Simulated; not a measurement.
# Collinear magnetic orders of 1 ML Fe on Ru(0001), hcp site, 2 substrate layers, part 2 of 2

A self-consistent run ends on one state, which hangs on the start. Several orders of 1 ML Fe on Ru(0001), hcp site, 2 substrate layers are therefore started and their energies compared.

Plane-wave spin-polarised DFT; first run at PBE; each input names its own settings.

So far: The starting structure; Coarse relaxation; Relaxation.

**4. Run 1 (ferro +)**

Level of this step: PBE; plane-wave spin-polarised DFT, collinear, PAW, self-consistent single point; PAW set soft_1.

The density is converged from the given moments; the state reached depends on that start.

All moments start parallel, the simplest order.

Input file input.yaml:

```yaml
crystal:
  lattice:
    - [2.70580027, 0.0, 0.0]
    - [-1.35290013, 2.34329177, 0.0]
    - [0.0, 0.0, 18.235418]
  atoms:
    - { symbol: Ru, position: [0.0, 0.0, 0.38772512] }
    - { symbol: Ru, position: [0.66666667, 0.33333333, 0.50030536] }
    - { symbol: Fe, position: [0.0, 0.0, 0.61324452], spin: 2.8 }
magnetization:
  spin_polarized: true
kpoints:
  mp_grid: { grid: [18, 18, 1] }
hamiltonian:
  xc: pbe
  pseudopotentials: { kind: paw, paw: { folder: soft_1 } }
scf:
  occupations: { method: fermi_dirac, width: 0.1 }
checkpoint:
  write: ground.run
  compress: false
  write_wavefunctions: false
  write_every: 100000
```

On the command line:

```sh
$ dft run input.yaml --threads 4 --pin off --max-ram 8192MiB --backend cpu --events-out ev --progress --plain --runs-dir out
```

Numbers of over 12 decimals in the logs are rounded to 6 here.

The log of the run:

```text
[...]
Crystal: 3 atoms, lattice volume = 115.621 Å³
Basis set: ecut = 420 eV, 2287 PW (Γ)
Bands: 31, of which v1, the nominal top of the filled ones, is band 24 counted from 1 (23 counted from 0)
Symmetry: 6 space group operations
[...]
k-points: 37 of 324 (time reversal used)
[...]
Starting moments: Σ|m| = 2.8 μB on 1 of 3 sites
[...]
SCF iter   1: F=—  HF=-16236.612376 eV  |F-HF|=—  |Δ(HF+E_count)|=         —  Δρ=3.47e-2 (↑3.47e-2 ↓3.41e-2)  dr2=1.53e1  dr2_m=5.88e-2  M=2.260 μB ∫|m|=2.690 μB  β_m=0.30  ethr=3.10e-3  ⟨swp⟩=8.2  Hψ=11360  notcnv=0
[...]
SCF iter  13: F=-16235.800486 eV  HF=-16235.800486 eV  |F-HF|=1.44e-8  |Δ(HF+E_count)|=   2.02e-8  Δρ=2.69e-6 (↑2.32e-6 ↓2.69e-6)  dr2=1.65e-8  dr2_m=2.45e-9  M=2.269 μB ∫|m|=3.200 μB  ethr=2.08e-10  ⟨swp⟩=1.0  Hψ=5855  notcnv=0
SCF 1 converged in 13 iterations: F = -16235.800486 eV  dr2 = 1.65e-8
[...]
SCF converged after 13 iterations
Magnetization: 2.2691 μB (25.1345 up, 22.8655 down)
Absolute magnetization: 3.2016 μB (∫|ρ↑−ρ↓|, with the PAW one-centre terms)
[...]
Per-site moments (μB) at R_I (Å): [(-0.214343, 1.064142), (-0.150827, 1.064142), (2.659221, 1.066292)]
Free energy (F): -16235.800486 eV
[...]
Internal energy: -16235.648572 eV  (E = F + TS)
E sigma→0 (E₀):  -16235.724529 eV
Entropy (-TS):   -0.151914 eV (-50.638 meV/atom)
Fermi energy:    4.269269 eV
[...]
```

The job ended after 9.1 s (4 threads of Arm Neoverse V1, shared host; peak memory 0.49 GiB).

Site moment by atom:

```tsv
atom	site moment (μB)
Ru1	-0.21
Ru2	-0.15
Fe3	2.66
```

The run ends ferromagnetic, with moments up to 2.66 μB.

**5. Order 2, typed as antiferro q=(0,1/2,0) +−**

Wavevectors q are in fractions of the reciprocal vectors of the first cell as typed.

Opposed moments come next; the k mesh has the same density, so that energies compare.

This order needs a doubled cell of 6 atoms.

input.yaml, the sections that differ from step 4:

```yaml
crystal:
  lattice:
    - [2.70580027, 0.0, 0.0]
    - [-2.70580026, 4.68658354, 0.0]
    - [0.0, 0.0, 18.235418]
  atoms:
    - { symbol: Ru, position: [0.0, 0.0, 0.38772512] }
    - { symbol: Ru, position: [0.0, 0.5, 0.38772512] }
    - { symbol: Ru, position: [0.66666667, 0.166666665, 0.50030536] }
    - { symbol: Ru, position: [0.66666667, 0.666666665, 0.50030536] }
    - { symbol: Fe, position: [0.0, 0.0, 0.61324452], spin: 2.8 }
    - { symbol: Fe, position: [0.0, 0.5, 0.61324452], spin: -2.8 }
kpoints:
  mp_grid: { grid: [18, 9, 1] }
output:
  write_density: true
  write_potential: true
  elf: true
  volumetric_format: npy
# magnetization, hamiltonian, scf, checkpoint: as in step 4
```

The log of the run:

```text
[...]
Crystal: 6 atoms, lattice volume = 231.243 Å³
Basis set: ecut = 420 eV, 4531 PW (Γ)
Bands: 61, of which v1, the nominal top of the filled ones, is band 48 counted from 1 (47 counted from 0)
Symmetry: 2 space group operations
[...]
k-points: 50 of 162 (time reversal used)
[...]
Starting moments: Σ|m| = 5.6 μB on 2 of 6 sites
Starting magnetic order: antiferromagnet; a translation exchanges its spin sublattices: spin-degenerate at every k-point
[...]
SCF iter   1: F=—  HF=-32473.565331 eV  |F-HF|=—  |Δ(HF+E_count)|=         —  Δρ=3.36e-2 (↑3.36e-2 ↓3.36e-2)  dr2=2.43e1  dr2_m=1.45e-1  M=0.000 μB ∫|m|=5.318 μB  β_m=0.30  ethr=3.10e-3  ⟨swp⟩=8.8  Hψ=14224  notcnv=0  defer=7
[...]
SCF iter  14: F=-32471.741866 eV  HF=-32471.741866 eV  |F-HF|=2.20e-8  |Δ(HF+E_count)|=   3.20e-6  Δρ=1.56e-6 (↑1.56e-6 ↓1.56e-6)  dr2=2.11e-8  dr2_m=3.88e-10  M=0.000 μB ∫|m|=5.907 μB  ethr=7.58e-11  ⟨swp⟩=5.6  Hψ=9834  notcnv=0
SCF 1 converged in 14 iterations: F = -32471.741866 eV  dr2 = 2.11e-8
[...]
WARN: The output density's exchange-correlation potential varies sharply where the density is thin. Do not read a vacuum level from v_tot or v_xc, or from such a field of the output density. On a cell that repeats whose density bears no net charge and no dipole along the vacuum's axis use v_es (v_loc + v_h of the components); under efield.dipole_correction with no amplitude use v_es + v_field, which holds any externa [...]
SCF converged after 14 iterations
Magnetization: 0.0000 μB (48.0000 up, 48.0000 down)
Absolute magnetization: 5.9329 μB (∫|ρ↑−ρ↓|, with the PAW one-centre terms)
[...]
Per-site moments (μB) at R_I (Å): [(0.071352, 1.064142), (-0.071352, 1.064142), (-0.010595, 1.064142), (0.010595, 1.064142), (2.582927, 1.066292), (-2.582927, 1.066292)]
Free energy (F): -32471.741866 eV
[...]
Internal energy: -32471.494113 eV  (E = F + TS)
E sigma→0 (E₀):  -32471.617989 eV
Entropy (-TS):   -0.247752 eV (-41.292 meV/atom)
Fermi energy:    4.246605 eV
[...]
--- Band table (eV; the first three rows and the last of 100) ---
  k-point 0 ↑: bands = [... 44 lower, 3.5813, 3.7946, 3.8191, 4.0004, 4.6958, 4.7256, 4.9030, 5.1742, ... 9 higher]
  k-point 1 ↑: bands = [... 44 lower, 3.4560, 3.7292, 3.7930, 3.9883, 4.5664, 4.6970, 4.7615, 4.9142, ... 9 higher]
  k-point 2 ↑: bands = [... 44 lower, 3.2148, 3.5643, 3.7375, 3.7569, 4.1997, 4.5637, 4.5816, 5.0525, ... 9 higher]
  k-point 49 ↓: bands = [... 44 lower, 3.2903, 3.6546, 3.7059, 4.5329, 4.6514, 4.7161, 5.0529, 5.5230, ... 9 higher]
```

Wall time 40 s (4 threads); peak memory 1.5 GiB.

Site moment by atom:

```tsv
atom	site moment (μB)
Ru1	0.07
Ru2	-0.07
Ru3	-0.01
Ru4	0.01
Fe5	2.58
Fe6	-2.58
```

The run ends antiferromagnetic, with moments up to 2.58 μB, 23.5 meV an atom below the first run in free energy.

**6. The states side by side**

Lowest of the starts tried; no proof of the ground state. Ranking, by row:

```tsv
typed order	final state	order kept	energy over the lowest (meV an atom)	energy (meV a magnetic atom)	largest moment (μB)	net moment (μB a cell)	atoms
antiferro q=(0,1/2,0) +-	antiferromagnetic	yes	0	0	2.583	0	6
ferro +	ferromagnetic	yes	23.48	70.45	2.659	2.269	3
```

**7. Outcome**

- lowest state found: antiferromagnetic (typed antiferro q=(0,1/2,0) +−)
- largest site moment in that state: 2.58 μB
- net moment a cell in that state: 0 μB
- next state: ferromagnetic, 70.4 meV a magnetic atom higher

In words: Of the runs that finished, the antiferromagnetic state from the start «antiferro q=(0,1/2,0) +−» lies lowest, with moments up to 2.58 μB, 70 meV a magnetic atom below the next, a ferromagnetic state. The moments on Fe change by no more than 3 % between the orders, so they keep their size. A coupling run on the lowest state with moments reads a negative rotation (-63 meV a cell at q = (0.38, -0.38, 0.00) of its cell, a point of a coarse mesh), so another order, collinear or not, may lie lower; for orders in the ranking the self-consistent energies outweigh this reading. These are free energies at a smearing of 0.1 eV; extrapolated to zero width the step to the next state is 84.5 meV a magnetic atom.

**Limits.** Only free energies at a smearing of 0.1 eV are compared; with states at the Fermi level the differences shift at zero width. Only 2 distinct end states were reached, which is no proof of the ground state: further patterns and wavevectors are not in the ranking.

[Logs and program files are shortened in this print: banners, set-up blocks, solver, clock and traceback lines can be left out without a mark of their own.]

[Logs are printed without paths, hosts, clocks, repeated set-up lines and the standing remarks that a program may print on its own settings, such as how far it seeks lower states.]

[Hosts, paths, dates, database ids (printed as entryN), source tags and the programs' standing remarks are cut or masked in the printed files.]

[Where a cell is said to come from a database of computed structures, the database is the Materials Project.]
